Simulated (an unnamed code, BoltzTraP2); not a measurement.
# RbAgBr2 (invented, alpha-NaFeO2 type): band edges, effective masses and transport

Aim: where do the bands of RbAgBr2 (invented, alpha-NaFeO2 type) have their extrema, how heavy are electrons and holes, and what Seebeck coefficient follows?

Program: the unnamed code. Level of theory: DFT LDA, scalar-relativistic, plane waves, PAW. Results are calculated unless marked as measured.

**1. Set-up**

It takes space group R-3m (No. 166, trigonal). Conventional cell: a = 4.660 Å, b = 4.660 Å, c = 22.828 Å, α = 90.00°, β = 90.00°, γ = 120.00°. Nearest to Rb lie 6 Br at 3.29 to 3.30 Å. Nearest to Ag lie 6 Br at 3.29 to 3.30 Å. Br has 3 Ag at 3.29 to 3.30 Å and 3 Rb at 3.29 to 3.30 Å nearest. Farther neighbours and most contacts between anions are not listed.

**2. A first look on a coarse mesh**

A coarse mesh with broad smearing shows cheaply whether there is a gap and how far the cell is from rest. The later settings follow from it.

File input.yaml:

```yaml
crystal:
  lattice:
    - [2.329917, 1.345178, 7.609477]
    - [-2.329917, 1.345178, 7.609477]
    - [0.0, -2.690356, 7.609477]
  atoms:
    - { symbol: Rb, position: [1.0, 0.0, 0.0] }
    - { symbol: Ag, position: [0.5, 0.5, 0.5] }
    - { symbol: Br, position: [0.25, 0.25, 0.25] }
    - { symbol: Br, position: [0.75, 0.75, 0.75] }
kpoints:
  mp_grid: { grid: [6, 6, 6] }
hamiltonian:
  xc: lda
scf:
  occupations: { method: gaussian, width: 0.1 }
output:
  forces: true
  stress: true
  eigenvalues: true
```

Run with:

```bash
$ dft run input.yaml --threads 2 --pin off --max-ram 5120MiB --backend cpu --events-out ev --progress --plain --runs-dir out
```

Numbers of over 12 decimals in the logs are rounded to 6 here.

Log:

```text
basis.fft_grid_basis auto: the FFT boxes are laid along the combinations [[1, 0, -1], [0, 1, -1], [0, 0, 1]] of the cell's own vectors, 4.660, 4.660 and 8.071 Å long. The dense box has 32×32×54 points. Along the cell's own vectors, as sized, it would have 54×54×54, 2.85 times as many. Of the 12 symmetry operations that the crystal satisfies within crystal.symmetry.tolerance (time reversal apart; of a slab, those that [...]
Engine: dft, x86_64-unknown-linux-gnu
Pseudopotentials: kind: paw
Pseudopotential: Rb, paw, valence charge 9, recommended cutoff 420 eV (normal), Rb.paw
Pseudopotential: Ag, paw, valence charge 19, recommended cutoff 420 eV (normal), Ag.paw
Pseudopotential: Br, paw, valence charge 7, recommended cutoff 420 eV (normal), Br.paw
Functional definition: SPW92
  exchange = slater_x
  correlation = pw_c
Crystal: 4 atoms, lattice volume = 143.096 Å³
Basis set: ecut = 420 eV, 2815 PW (Γ), FFT grids on a1−a3, a2−a3, a3
Bands: 26, of which v1, the nominal top of the filled ones, is band 21 counted from 1 (20 counted from 0)
Symmetry: 12 space group operations
Space group: R-3m (ITA 166), of the structure as read, at distance tolerance 5.2e-5 Å
k-points: 32 of 216
Non-local potential: Rb, projectors of the file, l = 0: 3, l = 1: 2, l = 2: 2
Non-local potential: Ag, projectors of the file, l = 0: 3, l = 1: 2, l = 2: 2, l = 3: 1
Non-local potential: Br, projectors of the file, l = 0: 2, l = 1: 2, l = 2: 2
PAW form: soft (Blöchl's): semilocal exchange-correlation on the pseudo side does not see the compensation charge
PAW frozen core: Rb, regenerated for the run's functional, and the local potential with it (the file was generated under x = pbe(κ = 0.804, μ = 0.219515), c = pbe(β = 0.066725))
PAW frozen core: Ag, regenerated for the run's functional, and the local potential with it (the file was generated under x = pbe(κ = 0.804, μ = 0.219515), c = pbe(β = 0.066725))
PAW frozen core: Br, regenerated for the run's functional, and the local potential with it (the file was generated under x = pbe(κ = 0.804, μ = 0.219515), c = pbe(β = 0.066725))
PAW one-centre angular grid: Rb, 110 points (default); XC on 64 Gauss nodes
PAW one-centre angular grid: Ag, 590 points (default); XC on 64 Gauss nodes
PAW one-centre angular grid: Br, 110 points (default); XC on 64 Gauss nodes
Initial density: superposition of atomic densities (neutral atoms: chi_scale 0, normalization atom), corrected by the library's trained network
Initial wavefunctions: pseudopotential atomic-orbital guess
Functional: x = slater, c = lda
SCF iter   1: F=—  HF=-16019.402404 eV  |F-HF|=—  |Δ(HF+E_count)|=         —  Δρ=6.23e-3  dr2=5.12e-2  ethr=1.77e-3  ⟨swp⟩=6.9  Hψ=3925  notcnv=0
preconditioner: auto → Resta (q_TF=auto, 2.224 Å⁻¹)  ε∞=4.2  [insulator: Δε(μ)=1.849 eV  Ē_g=9.843 eV  σ=0.100 eV  W_gap=1.00  n_scr=28 (ndim 8)  ℏωp=17.6 eV  f_vac=0.083  D(μ)=0.00/eV (n_scr^D=0)  ε∞_Penn≈4.2]
SCF iter   2: F=—  HF=-16019.390655 eV  |F-HF|=—  |Δ(HF+E_count)|=   1.17e-2  Δρ=2.66e-3  dr2=8.26e-3  ethr=1.22e-4  ⟨swp⟩=2.4  Hψ=1606  notcnv=0
SCF iter   3: F=—  HF=-16019.388773 eV  |F-HF|=—  |Δ(HF+E_count)|=   1.88e-3  Δρ=1.05e-3  dr2=1.42e-3  ethr=1.97e-5  ⟨swp⟩=1.3  Hψ=836  notcnv=0
automatic band count: iteration 3 solves 25 bands in place of 26: the levels show a gap, and the empty bands left out lie too high to hold charge; the band table lists the bands solved (type scf.n_extra_bands for more)
SCF iter   4: F=—  HF=-16019.388505 eV  |F-HF|=—  |Δ(HF+E_count)|=   2.68e-4  Δρ=1.72e-4  dr2=4.65e-5  ethr=3.39e-6  ⟨swp⟩=2.3  Hψ=1072  notcnv=0
SCF iter   5: F=—  HF=-16019.388523 eV  |F-HF|=—  |Δ(HF+E_count)|=   1.80e-5  Δρ=3.83e-5  dr2=2.49e-6  ethr=1.11e-7  ⟨swp⟩=2.5  Hψ=1330  notcnv=0
SCF iter   6: F=—  HF=-16019.388526 eV  |F-HF|=—  |Δ(HF+E_count)|=   2.49e-6  Δρ=7.33e-6  dr2=1.12e-7  ethr=5.92e-9  ⟨swp⟩=2.0  Hψ=1153  notcnv=0
SCF iter   7: F=-16019.388526 eV  HF=-16019.388526 eV  |F-HF|=5.61e-9  |Δ(HF+E_count)|=   7.42e-8  Δρ=1.81e-6  dr2=5.75e-9  ethr=2.38e-10  ⟨swp⟩=6.6  Hψ=3758  notcnv=0
SCF 1 converged in 7 iterations: F = -16019.388526 eV  dr2 = 5.75e-9
  greatest PAW one-centre occupation: 1.002 electrons in one spin orbital (limit 2), on the Ag atom at site 1 (counted from 0), in its partial waves of l = 0
SCF converged after 7 iterations
Free energy (F): -16019.388526 eV
Harris-Foulkes:  -16019.388526 eV  (|F-HF|=5.61e-9)
Internal energy: -16019.388526 eV  (E = F + TS)
E sigma→0 (E₀):  -16019.388526 eV
Fermi energy:    3.054934 eV
--- Per-component energies (eV) ---
  E_band       = -582.556236
  E_kinetic    = 985.705946
  E_local      = -4981.720559  (includes V_loc(G=0)·N_el)
  E_nonlocal   = 411.720760
  E_hartree    = 2029.977738
  E_xc         = -830.409383
  E_vxc        = -574.529730  (∫ρ·V_xc dr)
  E_paw        = -10619.427615  (= ΣΔE_a)
  E_vpaw       = -483.691417  (= ΣTr[D̂ρ^β])
  E_aug_tail   = 0.000256  (compensation charges beyond the density's cutoff)
  E_ewald      = -3016.644758
  E_core_change = 1.409089  (= ΣΔE_core)
  E_smearing   = -0.000000  (= −TS)
  E_closure    = -0.000000  (closes the sum)
  Σ components = -16019.388526   (vs F -16019.388526, Δ=0.00e0)
--- Forces (eV/Å), atoms counted from 1 ---
  atom   1  Rb    -0.00000000    -0.00000000    -0.00000000
  atom   2  Ag    -0.00000000     0.00000000    -0.00000000
  atom   3  Br    -0.00000000     0.00000000    -0.94162877
  atom   4  Br     0.00000000    -0.00000000     0.94162877
  max |Σ_I F_I| component: 2.22e-16 eV/Å
--- Stress (GPa, compression-positive) ---
       -3.760588       0.000000      -0.000000
        0.000000      -3.760588       0.000000
       -0.000000       0.000000      -4.293067
  P = ⅓ Tr σ = -3.9381 GPa (-39.381 kbar)
--- Band table (eV; the first three rows and the last of 32) ---
  k-point 0: bands = [... 17 lower, 1.6851, 1.6851, 1.8564, 1.8564, 4.0185, 7.3301, 9.0421, 9.6582]
  k-point 1: bands = [... 17 lower, 1.4670, 1.5654, 1.9157, 1.9558, 4.5833, 7.6305, 8.5718, 9.1101]
  k-point 2: bands = [... 17 lower, 1.2685, 1.3460, 1.8288, 1.9878, 5.2299, 7.6964, 8.4647, 9.2509]
  k-point 31: bands = [... 17 lower, 1.4299, 1.4299, 2.0878, 2.0878, 4.8735, 6.5340, 8.8294, 9.3108]
```

The job ended after 1.1 s (2 threads of AMD EPYC 9R45, shared host; peak memory 0.47 GiB).

Numbers from this step:

```
free energy                         : -16019.3885 eV
pressure                            : -3.938 GPa
energy per atom                     : -4004.8471 eV
volume per atom                     : 35.77 Å³
VBM k                               : -0.5, -0.5, -0.5
CBM k                               : 0, 0, 0
gap on the ground-state mesh        : 1.931 eV
direct gap on the ground-state mesh : 2.162 eV
```

Force by atom:

| atom | x (eV/Å) | y (eV/Å) | z (eV/Å) | size |
| --- | --- | --- | --- | --- |
| Rb1 | 0.000 | 0.000 | 0.000 | 0.000 |
| Ag2 | 0.000 | 0.000 | 0.000 | 0.000 |
| Br3 | 0.000 | 0.000 | -0.942 | 0.942 |
| Br4 | 0.000 | 0.000 | 0.942 | 0.942 |

The cell starts stretched (-3.9 GPa), and the mesh shows a gap of 1.93 eV.

**3. Rough relaxation**

The start is far from rest, so a rough relaxation on the coarse mesh comes first.

Changes to input.yaml since step 2:

```diff
@@ -20 +20,6 @@
   eigenvalues: true
+relax:
+  adjacent_minimum: "off"
+  f_tol: 0.05
+  max_steps: 80
+  cell: { stress_tol: 0.5 }
```

Log:

```text
[...]
Crystal: 4 atoms, lattice volume = 143.096 Å³
Basis set: ecut = 420 eV, 2815 PW (Γ), FFT grids on a1−a3, a2−a3, a3
Bands: 26, of which v1, the nominal top of the filled ones, is band 21 counted from 1 (20 counted from 0)
Symmetry: 12 space group operations
[...]
k-points: 32 of 216
[...]
SCF iter   1: F=—  HF=-16019.402404 eV  |F-HF|=—  |Δ(HF+E_count)|=         —  Δρ=6.23e-3  dr2=5.12e-2  ethr=1.77e-3  ⟨swp⟩=6.9  Hψ=3925  notcnv=0
[...]
SCF iter   7: F=-16019.388526 eV  HF=-16019.388526 eV  |F-HF|=5.69e-9  |Δ(HF+E_count)|=   7.54e-8  Δρ=1.80e-6  dr2=5.71e-9  ethr=2.38e-10  ⟨swp⟩=10.2  Hψ=4033  notcnv=0
SCF 1 converged in 7 iterations: F = -16019.388526 eV  dr2 = 5.71e-9
[...]
relax step   1: F+E_penalty+E_count = -16019.38852592 eV  Δ(F+E_penalty+E_count) = +0.000e0 eV  max|allowed force component| = 9.416e-1 eV/Å  Δτ_max = 0.0000 Å  P = -3.938 GPa  Ω = 143.096 Å³  (7 SCF iters, dr2 threshold 1.00e-7 eV, accepted)
Crystal: 4 atoms, lattice volume = 131.749 Å³
Basis set: ecut = 420 eV, 2551 PW (Γ), FFT grids on a1−a3, a2−a3, a3
[...]
iter 1 solved again at ethr=1.79e-4 eV; its pass at ethr=3.10e-3 eV (dr2=7.50e-2 eV) is discarded
[...]
SCF iter   6: F=-16019.988341 eV  HF=-16019.988341 eV  |F-HF|=1.02e-7  |Δ(HF+E_count)|=   6.18e-9  Δρ=1.16e-5  dr2=2.29e-7  ethr=9.52e-10  ⟨swp⟩=5.2  Hψ=4651  notcnv=0
SCF 2 converged in 6 iterations: F = -16019.988341 eV  dr2 = 2.29e-7
relax step   2: F+E_penalty+E_count = -16019.98834138 eV  Δ(F+E_penalty+E_count) = -5.998e-1 eV  max|allowed force component| = 6.901e-1 eV/Å  Δτ_max = 0.1950 Å  P = -3.772 GPa  Ω = 131.749 Å³  energy of the carried Pulay correction = +1.130e-3 eV  (6 SCF iters, dr2 threshold 4.00e-7 eV, accepted)
Crystal: 4 atoms, lattice volume = 117.309 Å³
Basis set: ecut = 420 eV, 2297 PW (Γ), FFT grids on a1−a3, a2−a3, a3
[...]
SCF iter   7: F=-16020.420960 eV  HF=-16020.420960 eV  |F-HF|=5.72e-9  |Δ(HF+E_count)|=   5.96e-8  Δρ=2.99e-6  dr2=1.43e-8  ethr=9.52e-10  ⟨swp⟩=7.2  Hψ=3734  notcnv=0
SCF 3 converged in 7 iterations: F = -16020.420960 eV  dr2 = 1.43e-8
relax step   3: F+E_penalty+E_count = -16020.42095971 eV  Δ(F+E_penalty+E_count) = -4.326e-1 eV  max|allowed force component| = 1.103e-1 eV/Å  Δτ_max = 0.1977 Å  P = -1.545 GPa  Ω = 117.309 Å³  energy of the carried Pulay correction = +2.711e-3 eV  (7 SCF iters, dr2 threshold 4.00e-7 eV, accepted)
[...]
relax step   4: F+E_penalty+E_count = -16020.43784173 eV  Δ(F+E_penalty+E_count) = -1.688e-2 eV  max|allowed force component| = 2.170e-1 eV/Å  Δτ_max = 0.0504 Å  P = +0.861 GPa  Ω = 109.967 Å³  energy of the carried Pulay correction = +3.584e-3 eV  (6 SCF iters, dr2 threshold 4.00e-7 eV, accepted)
[...]
relax step   5: F+E_penalty+E_count = -16020.45000499 eV  Δ(F+E_penalty+E_count) = -1.216e-2 eV  max|allowed force component| = 3.825e-2 eV/Å  Δτ_max = 0.0474 Å  P = +0.054 GPa  Ω = 111.666 Å³  energy of the carried Pulay correction = +3.378e-3 eV  (5 SCF iters, dr2 threshold 4.00e-7 eV, accepted)
[...]
SCF iter   5: F=-16020.446644 eV  HF=-16020.446644 eV  |F-HF|=1.22e-10  |Δ(HF+E_count)|=   2.56e-9  Δρ=5.09e-7  dr2=5.09e-10  ethr=9.52e-12  ⟨swp⟩=6.6  Hψ=3634  notcnv=0
SCF 6 converged in 5 iterations: F = -16020.446644 eV  dr2 = 5.09e-10
relax step   6: F+E_penalty+E_count = -16020.44664436 eV  Δ(F+E_penalty+E_count) = +3.361e-3 eV  max|allowed force component| = 3.822e-2 eV/Å  Δτ_max = 0.0000 Å  P = +0.046 GPa  Ω = 111.666 Å³  stress off target by 5.31e-2 GPa  SCF on the basis re-selected at this cell (its energy is not comparable with the rows above)  (5 SCF iters)
basis re-selected at this cell: Δ(F+E_penalty+E_count) = +3.361e-3 eV, ΔP = -0.008 GPa vs the last step (what re-selecting the basis moved, of the pressure what is left beyond the Pulay correction that the steps carried, after the strain that the cell walked since its last selection, with what the two solves' SCF thresholds leave and, on support functions, any second-order correction that the steps lacked; it is no measure of the basis error at this ecutwfc). The dense FFT grid was sized anew with the basis: this SCF ran on 30×30×50 points, the steps before it on 32×32×54, so part of this shift can come from that change (see relax.cell in the input reference). [rest of the remark cut]
SCF converged after 5 iterations
Free energy (F): -16020.446644 eV
[...]
Internal energy: -16020.446644 eV  (E = F + TS)
E sigma→0 (E₀):  -16020.446644 eV
Fermi energy:    6.521202 eV
[...]
--- Forces (eV/Å), atoms counted from 1 ---
  atom   1  Rb     0.00000000     0.00000000     0.00000000
  atom   2  Ag     0.00000000     0.00000000    -0.00000000
  atom   3  Br    -0.00000000    -0.00000000    -0.03822285
  atom   4  Br     0.00000000     0.00000000     0.03822285
  max |Σ_I F_I| component: 3.68e-30 eV/Å
--- Stress (GPa, compression-positive) ---
        0.053064       0.000000       0.000000
        0.000000       0.053064       0.000000
        0.000000       0.000000       0.031295
  P = ⅓ Tr σ = 0.0458 GPa (0.458 kbar)
--- Band table (eV; the first three rows and the last of 32) ---
  k-point 0: bands = [... 17 lower, 4.0957, 4.3642, 5.3831, 5.3831, 7.4930, 9.9883, 10.8799, 12.2265, ... 1 higher]
  k-point 1: bands = [... 17 lower, 4.0668, 4.2581, 5.1381, 5.3740, 8.4245, 10.3669, 10.9635, 11.7421, ... 1 higher]
  k-point 2: bands = [... 17 lower, 3.7765, 3.9205, 4.9680, 5.4461, 9.5170, 10.1063, 11.0845, 12.3483, ... 1 higher]
  k-point 31: bands = [... 17 lower, 3.9319, 3.9319, 5.5458, 5.5458, 8.8153, 9.5621, 10.1118, 11.9251, ... 1 higher]
--- Relaxed structure (5 steps of the walk, 5 accepted, 1 SCFs on fresh bases) ---
  F+E_penalty+E_count = -16020.44664436 eV   max|allowed force component| = 3.822e-2 eV/Å   (the final SCF, on the basis selected at the relaxed cell)
  cell:  # Å, volume = 111.6656 Å³
    - [2.141197, 1.236221, 7.030977]
    - [-2.141197, 1.236221, 7.030977]
    - [0, -2.472441, 7.030977]
  atoms:
    - { symbol: Rb, position: [1.000000, -1.1102230246251565e-16, -5.551115123125783e-17] }
    - { symbol: Ag, position: [0.500000, 0.500000, 0.500000] }
    - { symbol: Br, position: [0.232666, 0.232666, 0.232666] }
    - { symbol: Br, position: [0.767334, 0.767334, 0.767334] }
```

Run time: 6.6 s. Hardware: 2 threads; peak memory 0.49 GiB.

Relaxation path:

| step | energy less that of the first step (eV) | largest force component (eV/Å) | pressure (GPa) | volume (Å³) |
| --- | --- | --- | --- | --- |
| 1 | 0.0000 | 0.9416 | -3.94 | 143.10 |
| 2 | -0.5998 | 0.6901 | -3.77 | 131.75 |
| 3 | -1.0324 | 0.1103 | -1.54 | 117.31 |
| 4 | -1.0493 | 0.2170 | 0.86 | 109.97 |
| 5 | -1.0615 | 0.0383 | 0.05 | 111.67 |
| 6* | -1.0581 | 0.0382 | 0.05 | 111.67 |

Relaxation steps marked * repeat the geometry before them on a plane-wave basis chosen anew for their cell, so energy and pressure can jump there.

Forces are held to the 12 operations that the run works with; a distortion that breaks them can't arise in this run.

| conventional cell, symmetrised | before | after | change |
| --- | --- | --- | --- |
| a (Å) | 4.660 | 4.282 | -8.1 % |
| b (Å) | 4.660 | 4.282 | -8.1 % |
| c (Å) | 22.828 | 21.093 | -7.6 % |
| volume (Å³/atom) | 35.77 | 27.92 | -22.0 % |

The atoms that moved most (Å, as changes of fractional coordinates times the final cell):

| atom | dx | dy | dz | length |
| --- | --- | --- | --- | --- |
| Br3 | 0.000 | 0.000 | -0.366 | 0.366 |
| Br4 | 0.000 | 0.000 | 0.366 | 0.366 |

The relaxed structure:

```xyz
4
Lattice="2.1412 1.2362 7.0310 -2.1412 1.2362 7.0310 0.0000 -2.4724 7.0310" Properties=species:S:1:pos:R:3 pbc="T T T"
Rb    2.1412    1.2362    7.0310
Ag    0.0000    0.0000   10.5465
Br    0.0000    0.0000    4.9076
Br    0.0000    0.0000   16.1853
```

Numbers from this step:

```yaml
free_energy: -16020.4466 eV
pressure: 0.04581 GPa
energy_per_atom: -4005.1117 eV
volume_per_atom: 27.92 Å³
gap_on_the_ground_state_mesh: 1.947 eV
direct_gap_on_the_ground_state_mesh: 2.110 eV
```

The relaxation ends with a largest force component of 0.038 eV/Å and a pressure of 0.05 GPa.

**4. Relaxing the structure**

Band edges move by tens of meV for each per cent of volume, so cell and ions are relaxed before anything is read from the bands.

File input.yaml:

```yaml
crystal:
  lattice:
    - [2.1411969382, 1.2362206286, 7.0309772037]
    - [-2.1411969382, 1.2362206286, 7.0309772037]
    - [0.0, -2.4724412573, 7.0309772037]
  atoms:
    - { symbol: Rb, position: [1.0, 0.0, 0.0] }
    - { symbol: Ag, position: [0.5, 0.5, 0.5] }
    - { symbol: Br, position: [0.2326656261, 0.2326656261, 0.2326656261] }
    - { symbol: Br, position: [0.7673343739, 0.7673343739, 0.7673343739] }
kpoints:
  mp_grid: { grid: [9, 9, 9] }
hamiltonian:
  xc: lda
scf:
  occupations: { method: gaussian, width: 0.02 }
output:
  forces: true
  stress: true
  eigenvalues: true
relax:
  adjacent_minimum: "off"
  f_tol: 0.005
  max_steps: 80
  cell: { stress_tol: 0.05 }
```

Log:

```text
[...]
Crystal: 4 atoms, lattice volume = 111.666 Å³
Basis set: ecut = 420 eV, 2147 PW (Γ), FFT grids on a1−a3, a2−a3, a3
Bands: 26, of which v1, the nominal top of the filled ones, is band 21 counted from 1 (20 counted from 0)
Symmetry: 12 space group operations
[...]
k-points: 85 of 729
[...]
--- Relaxed structure (3 steps of the walk, 3 accepted, 1 SCFs on fresh bases) ---
[...]
cell:  # Å, volume = 111.8584 Å³
    - [2.143578, 1.237595, 7.027480]
    - [-2.143578, 1.237595, 7.027480]
    - [0, -2.475190, 7.027480]
  atoms:
    - { symbol: Rb, position: [1.000000, -1.1102230246251565e-16, 0.0] }
    - { symbol: Ag, position: [0.500000, 0.500000, 0.5] }
    - { symbol: Br, position: [0.232260, 0.232260, 0.232260] }
    - { symbol: Br, position: [0.767740, 0.767740, 0.767740] }
[key lines of the parts left out:]
SCF converged after 4 iterations
Free energy (F): -16020.447262 eV
Fermi energy:    6.504179 eV
P = ⅓ Tr σ = 0.0133 GPa (0.133 kbar)
```

Run time: 8 s. Hardware: 2 threads; peak memory 0.57 GiB.

Step by step:

| step | energy less that of the first step (eV) | largest force component (eV/Å) | pressure (GPa) | volume (Å³) |
| --- | --- | --- | --- | --- |
| 1 | 0.0000 | 0.0384 | 0.04 | 111.67 |
| 2 | -0.0003 | 0.0139 | 0.04 | 111.80 |
| 3 | -0.0003 | 0.0008 | 0.01 | 111.86 |
| 4* | -0.0004 | 0.0008 | 0.01 | 111.86 |

Relaxation steps marked * repeat the geometry before them on a plane-wave basis chosen anew for their cell, so energy and pressure can jump there.

Forces are held to the 12 operations that the run works with; a distortion that breaks them can't arise in this run.

| conventional cell, symmetrised | before | after | change |
| --- | --- | --- | --- |
| a (Å) | 4.282 | 4.287 | +0.1 % |
| b (Å) | 4.282 | 4.287 | +0.1 % |
| c (Å) | 21.093 | 21.082 | -0.0 % |
| volume (Å³/atom) | 27.92 | 27.96 | +0.2 % |

The relaxed structure:

```xyz
4
Lattice="2.1436 1.2376 7.0275 -2.1436 1.2376 7.0275 0.0000 -2.4752 7.0275" Properties=species:S:1:pos:R:3 pbc="T T T"
Rb    2.1436    1.2376    7.0275
Ag    0.0000    0.0000   10.5412
Br    0.0000    0.0000    4.8966
Br    0.0000    0.0000   16.1858
```

This step gave:

| Property | Result |
| --- | --- |
| free energy | -16020.4473 eV |
| pressure | 0.01333 GPa |
| energy per atom | -4005.1118 eV |
| volume per atom | 27.96 Å³ |
| VBM k | 0.4444, 0.4444, 0.4444 |
| gap on the ground-state mesh | 1.939 eV |
| direct gap on the ground-state mesh | 2.094 eV |

(Part 1 of 3 ends here.)

[Launcher and loader lines and one remark on files are left out of these logs.]

[Logs are printed without paths, hosts, clocks, repeated set-up lines and the standing remarks that a program may print on its own settings, such as how far it seeks lower states.]

[Hosts, paths, dates, database ids (printed as entryN), source tags and the programs' standing remarks are cut or masked in the printed files.]
